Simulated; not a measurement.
# Is Zr2Nb in the C11b ordering a stable metal?

Question: is the lattice of Zr2Nb in the C11b ordering stable, and if so, what are its coupling constant and resistivity?

Method: DFT PBE, scalar-relativistic, plane waves, PAW.

Most raw output is cut from this account.

The structure was built from a prototype and need not be the compound's stable phase.

### Step 1. The structure

It takes space group I4/mmm (No. 139, tetragonal). Conventional cell: a = 3.503 Å, b = 3.503 Å, c = 10.508 Å, α = 90.00°, β = 90.00°, γ = 90.00°. Nb has 8 Zr at 3.03 Å nearest. Zr has 4 Nb at 3.03 Å and 4 Zr at 3.03 Å nearest. Farther neighbours are not listed.

### Step 2. Rough relaxation

The start is far from rest, so a relaxation with loose thresholds does the first part.

input.yaml reads:

```yaml
crystal:
  lattice:
    - [3.50264, 0.0, 0.0]
    - [0.0, 3.50264, 0.0]
    - [1.75132, 1.75132, 5.25395]
  atoms:
    - { symbol: Nb, position: [0.0, 0.0, 0.0] }
    - { symbol: Zr, position: [0.66666667, 0.66666667, 0.66666667] }
    - { symbol: Zr, position: [0.33333333, 0.33333333, 0.33333333] }
kpoints:
  mp_grid: { grid: [6, 6, 6] }
hamiltonian:
  xc: pbe
scf:
  occupations: { method: gaussian, width: 0.1 }
output:
  forces: true
  stress: true
  eigenvalues: true
relax:
  adjacent_minimum: "off"
  f_tol: 0.05
  max_steps: 80
  cell: { stress_tol: 0.5 }
```

Launch:

```sh
dft run input.yaml --threads 4 --pin off --max-ram 8192MiB --backend cpu --events-out ev --progress --plain --runs-dir out
```

Run time: 4.3 s. Hardware: 4 threads of Arm Neoverse V2, shared host; peak memory 0.4 GiB.

Relaxation path:

```csv
step,energy less that of the first step (eV),largest force component (eV/Å),pressure (GPa),volume (Å³)
1,0.0000,1.1298,-2.40,64.46
2,-0.0738,1.0046,4.70,61.98
3,-0.1562,0.2112,-1.10,64.24
4,-0.1629,0.1211,-0.04,63.59
5,-0.1639,0.0152,-0.28,63.82
6*,-0.1638,0.0152,-0.28,63.82
```

Relaxation steps marked * repeat the geometry before them on a plane-wave basis chosen anew for their cell, so energy and pressure can jump there.

Forces are held to the 16 operations that the run works with; a distortion that breaks them can't arise in this run.

```csv
"conventional cell, symmetrised",before,after,change
a (Å),3.503,3.526,+0.7 %
b (Å),3.503,3.526,+0.7 %
c (Å),10.508,10.266,-2.3 %
volume (Å³/atom),21.49,21.27,-1.0 %
```

The atoms that moved most (Å, as changes of fractional coordinates times the final cell):

```csv
atom,dx,dy,dz,length
Zr2,0.000,0.000,0.123,0.123
Zr3,0.000,0.000,-0.123,0.123
```

Final coordinates:

```cif
data_structure
_symmetry_space_group_name_H-M 'P 1'
_symmetry_Int_Tables_number 1
_cell_length_a 3.5261
_cell_length_b 3.5261
_cell_length_c 5.7064
_cell_angle_alpha 72.003
_cell_angle_beta 72.003
_cell_angle_gamma 90.000
_cell_volume 63.82
loop_
_atom_site_label
_atom_site_type_symbol
_atom_site_fract_x
_atom_site_fract_y
_atom_site_fract_z
_atom_site_occupancy
Nb1 Nb 0.00000 0.00000 0.00000 1
Zr2 Zr 0.65466 0.65466 0.69068 1
Zr3 Zr 0.34534 0.34534 0.30932 1
```

Numbers from this step:

* pressure: -0.2802 GPa
* volume per atom: 21.27 Å³
* metallic on mesh: yes
* gap on the k-mesh: 0 eV

The largest force is now 0.015 eV/Å and the largest stress component 0.35 GPa.

### Step 3. Relaxing cell and atoms

The structure is brought to rest under this functional.

input.yaml reads:

```yaml
crystal:
  lattice:
    - [3.5261237227, 0.0, 0.0]
    - [0.0, 3.5261237227, 0.0]
    - [1.7630618614, 1.7630618614, 5.1328956526]
  atoms:
    - { symbol: Nb, position: [0.0, 0.0, 0.0] }
    - { symbol: Zr, position: [0.6546598177, 0.6546598177, 0.6906803646] }
    - { symbol: Zr, position: [0.3453401823, 0.3453401823, 0.3093196354] }
kpoints:
  mp_grid: { grid: [10, 10, 10] }
hamiltonian:
  xc: pbe
scf:
  occupations: { method: gaussian, width: 0.1 }
output:
  forces: true
  stress: true
  eigenvalues: true
  write_density: true
  write_potential: true
  elf: true
  volumetric_format: npy
relax:
  adjacent_minimum: "off"
  f_tol: 0.005
  max_steps: 80
  cell: { stress_tol: 0.05 }
```

The job ended after 13 s (4 threads; peak memory 0.47 GiB; 48 s of CPU time).

The steps of the relaxation:

```csv
step,energy less that of the first step (eV),largest force component (eV/Å),pressure (GPa),volume (Å³)
1,0.0000,0.0743,-0.07,63.82
2,-0.0032,0.1258,0.01,63.59
3,-0.0052,0.0101,0.24,63.55
4,-0.0054,0.0041,-0.06,63.74
5,-0.0055,0.0023,0.00,63.70
6,-0.0055,0.0023,0.00,63.70
```

The log counts 1 steps on a newly chosen plane-wave basis, not all of them marked here; energy and pressure can jump at such steps.

```csv
"conventional cell, symmetrised",before,after,change
a (Å),3.526,3.487,-1.1 %
b (Å),3.526,3.487,-1.1 %
c (Å),10.266,10.480,+2.1 %
volume (Å³/atom),21.27,21.23,-0.2 %
```

The relaxed structure:

```xyz
3
Lattice="3.4867 0.0000 0.0000 0.0000 3.4867 0.0000 1.7433 1.7433 5.2399" Properties=species:S:1:pos:R:3 pbc="T T T"
Nb    0.0000    0.0000    0.0000
Zr    3.4867    3.4867    3.6158
Zr    1.7433    1.7433    1.6241
```

Numbers from this step:

* pressure: 0.001912 GPa
* volume per atom: 21.23 Å³

Valence density in the ac plane of the conventional cell at fractional y = 0.000, with atoms of Nb and Zr within 0.2 Å of it. It is the smooth field of the valence electrons, not physical close to the nuclei.

Values in e/Å³, 24 rows by 14 columns, each cell a mean:
```
4.8 4.6 3.0 1.3 0.4 0.2 0.2 0.2 0.2 0.3 0.6 1.8 3.8 4.8
2.2 1.8 1.0 0.5 0.3 0.2 0.2 0.2 0.2 0.2 0.3 0.6 1.3 1.9
0.3 0.3 0.3 0.2 0.2 0.2 0.2 0.2 0.2 0.2 0.2 0.2 0.3 0.3
0.2 0.2 0.2 0.2 0.2 0.2 0.2 0.2 0.2 0.2 0.2 0.2 0.2 0.2
0.2 0.2 0.2 0.2 0.2 0.2 0.1 0.1 0.1 0.2 0.2 0.2 0.2 0.2
0.4 0.3 0.3 0.2 0.2 0.2 0.1 0.1 0.1 0.2 0.2 0.2 0.3 0.4
2.3 1.9 1.1 0.5 0.2 0.2 0.1 0.1 0.2 0.2 0.3 0.7 1.4 2.1
3.7 3.9 2.9 1.3 0.4 0.2 0.2 0.2 0.2 0.3 0.7 1.8 3.5 3.9
3.5 3.9 3.1 1.4 0.5 0.2 0.2 0.2 0.2 0.3 0.7 2.0 3.6 3.8
2.8 2.4 1.4 0.7 0.3 0.2 0.2 0.2 0.2 0.2 0.4 0.9 1.8 2.6
0.5 0.5 0.3 0.3 0.2 0.2 0.2 0.2 0.2 0.2 0.2 0.3 0.4 0.5
0.2 0.2 0.2 0.2 0.2 0.2 0.2 0.2 0.2 0.2 0.2 0.2 0.2 0.2
0.2 0.2 0.2 0.2 0.2 0.2 0.2 0.2 0.2 0.2 0.2 0.2 0.2 0.2
1.1 0.9 0.6 0.3 0.2 0.2 0.2 0.2 0.2 0.2 0.3 0.4 0.7 1.0
3.6 3.3 2.2 1.0 0.4 0.2 0.2 0.2 0.2 0.2 0.5 1.3 2.7 3.5
3.3 3.9 3.3 1.5 0.5 0.2 0.2 0.2 0.2 0.3 0.8 2.1 3.8 3.7
3.7 3.4 2.3 1.0 0.4 0.2 0.2 0.1 0.2 0.2 0.5 1.4 2.8 3.6
1.2 1.0 0.6 0.3 0.2 0.2 0.1 0.1 0.1 0.2 0.2 0.4 0.8 1.1
0.2 0.2 0.2 0.2 0.2 0.1 0.1 0.1 0.1 0.2 0.2 0.2 0.2 0.2
0.2 0.2 0.2 0.2 0.2 0.2 0.2 0.2 0.2 0.2 0.2 0.2 0.2 0.2
0.2 0.2 0.2 0.2 0.2 0.2 0.2 0.2 0.2 0.2 0.2 0.2 0.2 0.2
0.7 0.6 0.4 0.3 0.2 0.2 0.2 0.2 0.2 0.2 0.2 0.3 0.5 0.6
3.5 3.0 1.8 0.8 0.3 0.2 0.2 0.2 0.2 0.2 0.4 1.0 2.3 3.2
4.8 4.9 3.6 1.5 0.5 0.2 0.2 0.2 0.2 0.3 0.7 2.1 4.3 5.0
```
Columns run along a (3.5 Å), rows up along c (10.5 Å), edges of the conventional cell, whose origin can differ from the input's. Atoms in or near the plane, at fractional coordinates: Nb at (0.00, 0.00), Zr at (0.00, 0.35), Zr at (0.00, 0.65).

ELF in the ac plane of the conventional cell at fractional y = 0.000, with atoms of Nb and Zr within 0.2 Å of it. It is the smooth field of the valence electrons, not physical close to the nuclei.

Values, 24 rows by 14 columns, each cell a mean:
```
0.54 0.67 0.70 0.47 0.21 0.22 0.37 0.44 0.32 0.19 0.29 0.58 0.71 0.62
0.58 0.55 0.43 0.28 0.24 0.35 0.46 0.50 0.43 0.30 0.25 0.34 0.49 0.57
0.21 0.22 0.25 0.31 0.39 0.44 0.46 0.45 0.45 0.42 0.36 0.29 0.24 0.22
0.37 0.40 0.45 0.49 0.48 0.43 0.38 0.37 0.40 0.45 0.49 0.48 0.43 0.38
0.32 0.34 0.39 0.44 0.45 0.43 0.40 0.39 0.41 0.45 0.46 0.43 0.37 0.33
0.24 0.22 0.19 0.21 0.29 0.40 0.47 0.49 0.45 0.36 0.26 0.19 0.20 0.22
0.70 0.67 0.53 0.32 0.19 0.26 0.39 0.45 0.35 0.21 0.21 0.39 0.60 0.69
0.42 0.61 0.76 0.59 0.28 0.18 0.29 0.35 0.24 0.17 0.38 0.69 0.74 0.55
0.36 0.58 0.76 0.59 0.27 0.19 0.30 0.37 0.26 0.18 0.39 0.69 0.72 0.48
0.71 0.71 0.59 0.36 0.21 0.29 0.42 0.48 0.38 0.24 0.26 0.45 0.64 0.71
0.28 0.25 0.22 0.25 0.34 0.44 0.49 0.50 0.47 0.40 0.30 0.24 0.24 0.27
0.20 0.24 0.34 0.45 0.51 0.49 0.46 0.44 0.47 0.51 0.50 0.42 0.30 0.22
0.17 0.19 0.27 0.37 0.46 0.48 0.46 0.46 0.47 0.48 0.43 0.34 0.23 0.18
0.48 0.44 0.33 0.25 0.27 0.38 0.47 0.51 0.46 0.34 0.24 0.25 0.37 0.45
0.65 0.71 0.70 0.48 0.24 0.24 0.37 0.44 0.33 0.20 0.29 0.58 0.74 0.71
0.24 0.51 0.76 0.63 0.29 0.18 0.28 0.34 0.24 0.18 0.41 0.71 0.70 0.40
0.64 0.73 0.74 0.51 0.23 0.19 0.32 0.38 0.27 0.18 0.32 0.62 0.75 0.69
0.54 0.49 0.35 0.22 0.20 0.32 0.44 0.48 0.40 0.26 0.20 0.26 0.41 0.51
0.19 0.19 0.22 0.29 0.37 0.43 0.46 0.46 0.45 0.41 0.34 0.26 0.21 0.19
0.40 0.42 0.47 0.50 0.48 0.43 0.38 0.37 0.40 0.45 0.49 0.49 0.45 0.41
0.28 0.31 0.37 0.43 0.46 0.43 0.40 0.39 0.41 0.45 0.46 0.42 0.35 0.30
0.30 0.29 0.26 0.27 0.33 0.42 0.47 0.49 0.46 0.39 0.30 0.25 0.26 0.29
0.68 0.68 0.58 0.36 0.22 0.29 0.43 0.49 0.39 0.24 0.24 0.44 0.64 0.69
0.33 0.55 0.71 0.51 0.22 0.20 0.34 0.41 0.29 0.17 0.31 0.62 0.69 0.47
```
Columns run along a (3.5 Å), rows up along c (10.5 Å), edges of the conventional cell, whose origin can differ from the input's. Atoms in or near the plane, at fractional coordinates: Nb at (0.00, 0.00), Zr at (0.00, 0.35), Zr at (0.00, 0.65).

Electrostatic potential energy in the ac plane of the conventional cell at fractional y = 0.000, with atoms of Nb and Zr within 0.2 Å of it. With pseudopotentials it is smooth inside the atoms' cores, unlike the true potential.

Ten even steps from '_' (-64 eV) to '@' (17 eV), each cell a mean:
```
____--**%%@@@@@@@@@@##++::__
==++##%%@@@@@@@@@@@@@@%%**++
%%@@@@@@@@@@@@@@@@@@@@@@@@@@
@@@@@@@@@@@@@@@@@@@@@@@@@@@@
@@@@@@@@@@@@@@@@@@@@@@@@@@@@
%%%%@@@@@@@@@@@@@@@@@@@@%%%%
==++**%%@@@@@@@@@@@@%%##**==
____--**%%@@@@@@@@@@##++::__
____::**%%@@@@@@@@@@##++..__
--==**##@@@@@@@@@@@@%%##++--
%%%%%%@@@@@@@@@@@@@@@@@@%%%%
@@@@@@@@@@@@@@@@@@@@@@@@@@@@
@@@@@@@@@@@@@@@@@@@@@@@@@@@@
**##%%%%@@@@@@@@@@@@@@%%####
..::==##%%@@@@@@@@@@%%**--..
____::++%%@@@@@@@@@@##==..__
..::==##%%@@@@@@@@@@%%**--..
**##%%%%@@@@@@@@@@@@@@%%##**
@@@@@@@@@@@@@@@@@@@@@@@@@@@@
@@@@@@@@@@@@@@@@@@@@@@@@@@@@
@@@@@@@@@@@@@@@@@@@@@@@@@@@@
##%%%%@@@@@@@@@@@@@@@@@@%%%%
::--++##@@@@@@@@@@@@%%**==::
____::++%%@@@@@@@@@@##==..__
```
Columns run along a (3.5 Å; values clipped at the 3rd and 97th percentile), rows up along c (10.5 Å), edges of the conventional cell, whose origin can differ from the input's. Atoms in or near the plane, at fractional coordinates: Nb at (0.00, 0.00), Zr at (0.00, 0.35), Zr at (0.00, 0.65).

The largest force is now 0.0023 eV/Å and the largest stress component 0.0098 GPa.

### Step 4. Relaxing tightly for phonons

Phonons are second derivatives about the minimum, so the remaining forces must be small: the thresholds are tightened.

input.yaml reads:

```yaml
crystal:
  lattice:
    - [3.4866810514, 0.0, 0.0]
    - [0.0, 3.4866810514, 0.0]
    - [1.7433405257, 1.7433405257, 5.2398533661]
  atoms:
    - { symbol: Nb, position: [0.0, 0.0, 0.0] }
    - { symbol: Zr, position: [0.6549736023, 0.6549736023, 0.6900527954] }
    - { symbol: Zr, position: [0.3450263977, 0.3450263977, 0.3099472046] }
kpoints:
  mp_grid: { grid: [8, 8, 8] }
hamiltonian:
  xc: pbe
scf:
  occupations: { method: methfessel_paxton, width: 0.2 }
output:
  forces: true
  stress: true
  eigenvalues: true
relax:
  adjacent_minimum: "off"
  f_tol: 0.001
  max_steps: 60
  cell: { stress_tol: 0.01 }
```

Elapsed: 8.4 s, on 4 threads; peak memory 0.42 GiB; 31 s of CPU time.

The steps of the relaxation:

```csv
step,energy less that of the first step (eV),largest force component (eV/Å),pressure (GPa),volume (Å³)
1,0.0000,0.0079,-0.04,63.70
2,-0.0011,0.0198,0.05,63.63
3,-0.0010,0.0319,0.01,63.71
4,-0.0011,0.0026,-0.02,63.69
5,-0.0011,0.0056,0.04,63.66
6,-0.0011,0.0003,0.00,63.68
7,-0.0011,0.0003,0.00,63.68
```

The log counts 1 steps on a newly chosen plane-wave basis, not all of them marked here; energy and pressure can jump at such steps. Relaxation steps 3, 5 were tried and not accepted.

```csv
"conventional cell, symmetrised",before,after,change
a (Å),3.487,3.473,-0.4 %
b (Å),3.487,3.473,-0.4 %
c (Å),10.480,10.561,+0.8 %
volume (Å³/atom),21.23,21.23,-0.0 %
```

The relaxed structure:

```cif
data_structure
_symmetry_space_group_name_H-M 'P 1'
_symmetry_Int_Tables_number 1
_cell_length_a 3.4727
_cell_length_b 3.4727
_cell_length_c 5.8236
_cell_angle_alpha 72.653
_cell_angle_beta 72.653
_cell_angle_gamma 90.000
_cell_volume 63.68
loop_
_atom_site_label
_atom_site_type_symbol
_atom_site_fract_x
_atom_site_fract_y
_atom_site_fract_z
_atom_site_occupancy
Nb1 Nb 0.00000 0.00000 0.00000 1
Zr2 Zr 0.65491 0.65491 0.69018 1
Zr3 Zr 0.34509 0.34509 0.30982 1
```

Numbers from this step:

| Property | Result |
| --- | --- |
| pressure | -0.002055 GPa |

The largest force is now 3.0e-4 eV/Å and the largest stress component 0.0082 GPa, small enough for phonons.

### Step 5. Phonons: q 2×2×2, k 6×6×6

Before any scattering is computed, the phonons show whether the structure is a minimum.

input.yaml reads:

```yaml
crystal:
  lattice:
    - [3.4726949015, 0.0, 0.0]
    - [0.0, 3.4726949015, 0.0]
    - [1.7363474508, 1.7363474508, 5.2805832555]
  atoms:
    - { symbol: Nb, position: [0.0, 0.0, 0.0] }
    - { symbol: Zr, position: [0.6549102241, 0.6549102241, 0.6901795518] }
    - { symbol: Zr, position: [0.3450897759, 0.3450897759, 0.3098204482] }
kpoints:
  mp_grid: { grid: [6, 6, 6] }
hamiltonian:
  xc: pbe
scf:
  occupations: { method: methfessel_paxton, width: 0.2 }
output:
  eigenvalues: true
phonons:
  method: dfpt
  qmesh: [2, 2, 2]
  temperatures: { t_max: 1000, t_step: 50 }
  qpath:
    path:
      - [[0.0, 0.0, 0.0], [0.5, 0.5, 0.5], [0.5, 0.5, 0.75], [0.5, 0.0, 0.5], [0.0, 0.0, 0.0], [0.0, 0.0, 0.5], [0.44593957, 0.0, 0.72296979]]
      - [[0.55406043, 0.0, 0.27703021], [0.0, 0.0, 0.0]]
      - [[0.5, 0.5, 0.5], [0.55406043, 0.44593957, 0.5]]
      - [[0.44593957, 0.44593957, 0.94593957], [0.0, 0.0, 0.5]]
    npoints: 10
```

The job ended after 40 s (4 threads; peak memory 0.7 GiB; 2.5 min of CPU time).

This step gave:

| Quantity | Value |
| --- | --- |
| share of imaginary modes in the plain interpolation between solved wavevectors | 0.0871 |
| highest frequency, solved or plainly interpolated | 176.3 cm⁻¹ |

Solved on the 2×2×2 mesh alone; all other wavevectors are interpolated. Phonon branches along the path, in cm⁻¹:

```csv
point,branch 1,branch 2,branch 3,branch 4,branch 5,branch 6,branch 7,branch 8,branch 9
Γ,0,0,0,106,121,121,156,156,166
halfway,-39,39,62,78,102,106,115,140,152
X,-74,-16,43,57,58,96,114,120,134
halfway,-71,7,39,57,58,91,115,120,136
P,-68,28,28,57,57,86,117,117,137
halfway,-71,68,69,78,89,95,106,123,140
N,-68,66,81,92,105,117,119,124,142
halfway,27,41,53,73,116,118,133,148,161
Γ,0,0,0,106,121,121,156,156,166
halfway,24,24,61,98,98,114,162,168,168
M,56,56,61,61,93,117,157,176,176
halfway,22,44,75,77,96,120,143,158,164
S,-73,53,98,103,104,115,121,125,136
jump to S0,-73,53,98,103,104,115,121,125,136
halfway,30,42,53,66,119,119,127,144,158
Γ,0,0,0,106,121,121,156,156,166
jump to X,-74,-16,43,57,58,96,114,120,134
halfway,-74,-4,44,58,58,97,115,119,134
R,-76,25,48,58,63,98,116,116,134
jump to G,-76,25,48,58,63,98,116,116,134
halfway,-48,57,71,78,89,124,132,141,153
M,56,56,61,61,93,117,157,176,176
```

Lowest modes at the softest wavevector of the mesh. Modes at q = (0.500, 0.500, 0.000), with each element's share of the kinetic energy (negative means imaginary):

```csv
mode,frequency (cm⁻¹),Nb %,Zr %
1,-74.0,88,12
2,-15.9,0,100
3,43.2,0,100
4,56.6,42,58
5,57.5,54,46
6,96.2,12,88
```

Displacements in mode 1 (-74.0 cm⁻¹), the largest set to 1, in the home cell:
```
Nb1  0.00  0.00  1.00
Zr2  0.00  0.00 -0.27
Zr3  0.00  0.00 -0.27
```

Displacements in mode 3 (43.2 cm⁻¹), the largest set to 1, in the home cell:
```
Nb1  0.00  0.00  0.00
Zr2 -1.00  1.00  0.00
Zr3  1.00 -1.00  0.00
```

Among the solved wavevectors the lowest mode, translations apart, is -74 cm⁻¹, imaginary.

### Step 6. Phonons: q 2×2×2, k 6×6×6 (run 2)

The next rung's rule gives the same meshes for this cell, so the phonon run is repeated as it was and tests nothing new.

input.yaml is that of step 5.

Run time: 40 s. Hardware: 4 threads; peak memory 0.71 GiB.

Solved on the 2×2×2 mesh alone; all other wavevectors are interpolated. Phonon branches along the path, in cm⁻¹:

(Unchanged from step 5.)

(Continued in part 2 of 2.)

[Logs are printed without paths, hosts, clocks, repeated set-up lines and the standing remarks that a program may print on its own settings, such as how far it seeks lower states.]

[Hosts, paths, dates, database ids (printed as entryN), source tags and the programs' standing remarks are cut or masked in the printed files.]
